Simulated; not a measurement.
# Which settings does a film's induced dipole need? MgO (001); BaZrO3 (001), BaO faces; CaF2 (111); and others

Insulating films are put in a field, and one input is changed at a time (r2SCAN brings its own, higher cutoff). Which short cuts are safe at the 1 % level, and how do they compare with the choice of functional?

How it was computed: unnamed code, plane waves with PAW datasets (the program's set soft_2). Unrelaxed symmetric films; the reference is PBE at the default cutoff, the mesh listed, 18 Å of vacuum, 0.1 V/Å and an SCF threshold of 1e-10 eV. It gives the electronic response, atoms held, as p/(ε₀AE) in Å: induced dipole p over cell area A and outer field E, the thickness of a perfect conductor with that dipole. The other columns give the change in per cent.

Results:

```tsv
film	mesh	reference (Å)	250 eV	2×2 mesh (2×1 if oblong)	10 Å vacuum	0.3 V/Å	threshold 1e-4	threshold 1e-6	LDA	r2SCAN
MgO (001)	10×10	8.34	+0.6	+4.9	−0.1	+0.1	0.0	0.0	−0.1	−3.2
BaZrO3 (001), BaO faces	6×6	9.48	+0.2	+1.8	−0.6	+0.4	+2.4	−0.1	−0.5	−3.0
CaF2 (111)	12×12	5.49	−0.8	+0.1	0.0	0.0	0.0	0.0	+0.9	−3.8
CdF2 (111)	12×12	6.16	−1.4	+1.5	0.0	0.0	−0.3	+0.1	+1.3	−4.1
MgF2 (110)	8×4	5.25	−1.3	+0.8	0.0	0.0	−0.2	0.0	+1.2	−3.8
CeO2 (111)	12×12	8.30	+0.5	−0.7	0.0	0.0	−5.7	+0.3	+0.1	−1.8
HfO2 (111)	12×12	7.61	+0.1	+1.1	0.0	0.0	−0.6	0.0	+0.2	−2.0
```

What this shows: Within 1 % on every film: 10 Å vacuum, 0.3 V/Å and threshold 1e-6. The riskiest is “threshold 1e-4”, off by up to 5.7 % (CeO2 (111)). LDA moves the result by −0.5 to +1.3 % and r2SCAN by −4.1 to −1.8 %. So the step from PBE to r2SCAN outweighs some short cuts only, by the largest changes.

What the numbers leave out: Occupations are fixed; runs at Γ alone were made too and are not listed, nor are films whose bands come near to overlapping. An ε taken from such thicknesses carries their relative error times about ε − 1. Perovskites are taken as ideal cubic. Each short cut was tried alone. The table is a selection: not every member that was run is listed.

Wall times in the study that this comes from, which may hold more runs than are used here (SCF), on shared hosts:

| level | formula | atoms | k-mesh | cutoff | hardware | runs | wall time |
| --- | --- | --- | --- | --- | --- | --- | --- |
| PBE | MgO | 10 | 1×1×1 to 20×20×1 | 250 eV to 1380 eV | 2 threads of Arm Neoverse V1 | 19 | 1 s to 1.9 min each |
| LDA | MgO | 10 | 10×10×1 | 420 eV | 2 threads of Arm Neoverse V1 | 1 | 18 s |
| r2SCAN | MgO | 10 | 10×10×1 | 500 eV | 2 threads of Arm Neoverse V1 | 1 | 46 s |
| PBE | Ba3Zr2O7 | 12 | 1×1×1 to 12×12×1 | 250 eV to 1380 eV | 2 threads of Intel Xeon 6975P-C (Granite Rapids) | 19 | 1.5 to 69 s each |
| LDA | Ba3Zr2O7 | 12 | 6×6×1 | 420 eV | 2 threads of Intel Xeon 6975P-C (Granite Rapids) | 1 | 11 s |
| r2SCAN | Ba3Zr2O7 | 12 | 6×6×1 | 500 eV | 2 threads of Intel Xeon 6975P-C (Granite Rapids) | 1 | 23 s |
| PBE | CaF2; CeO2; HfO2 | 9 | 1×1×1 to 24×24×1 | 250 eV to 1500 eV | 4 threads of AMD EPYC 9R45 (Zen 5) | 56 | 0.46 to 35 s each |
| LDA | CaF2; CeO2; HfO2 | 9 | 12×12×1 | 420 eV | 4 threads of AMD EPYC 9R45 (Zen 5) | 3 | 3.2 to 5.5 s each |
| r2SCAN | CaF2; CeO2; HfO2 | 9 | 12×12×1 | 500 eV | 4 threads of AMD EPYC 9R45 (Zen 5) | 3 | 6.8 to 12 s each |
| PBE | CdF2; MgF2 | 9 to 18 | 1×1×1 to 24×24×1 | 250 eV to 1500 eV | 4 threads of Intel Xeon Platinum 8488C (Sapphire Rapids) | 37 | 0.85 s to 2.3 min each |
| LDA | CdF2; MgF2 | 9 to 18 | 8×4×1 to 12×12×1 | 420 eV | 4 threads of Intel Xeon Platinum 8488C (Sapphire Rapids) | 2 | 8.6 to 17 s each |
| r2SCAN | CdF2; MgF2 | 9 to 18 | 8×4×1 to 12×12×1 | 500 eV | 4 threads of Intel Xeon Platinum 8488C (Sapphire Rapids) | 2 | 21 to 32 s each |

[Logs are printed without paths, hosts, clocks, repeated set-up lines and the standing remarks that a program may print on its own settings, such as how far it seeks lower states.]
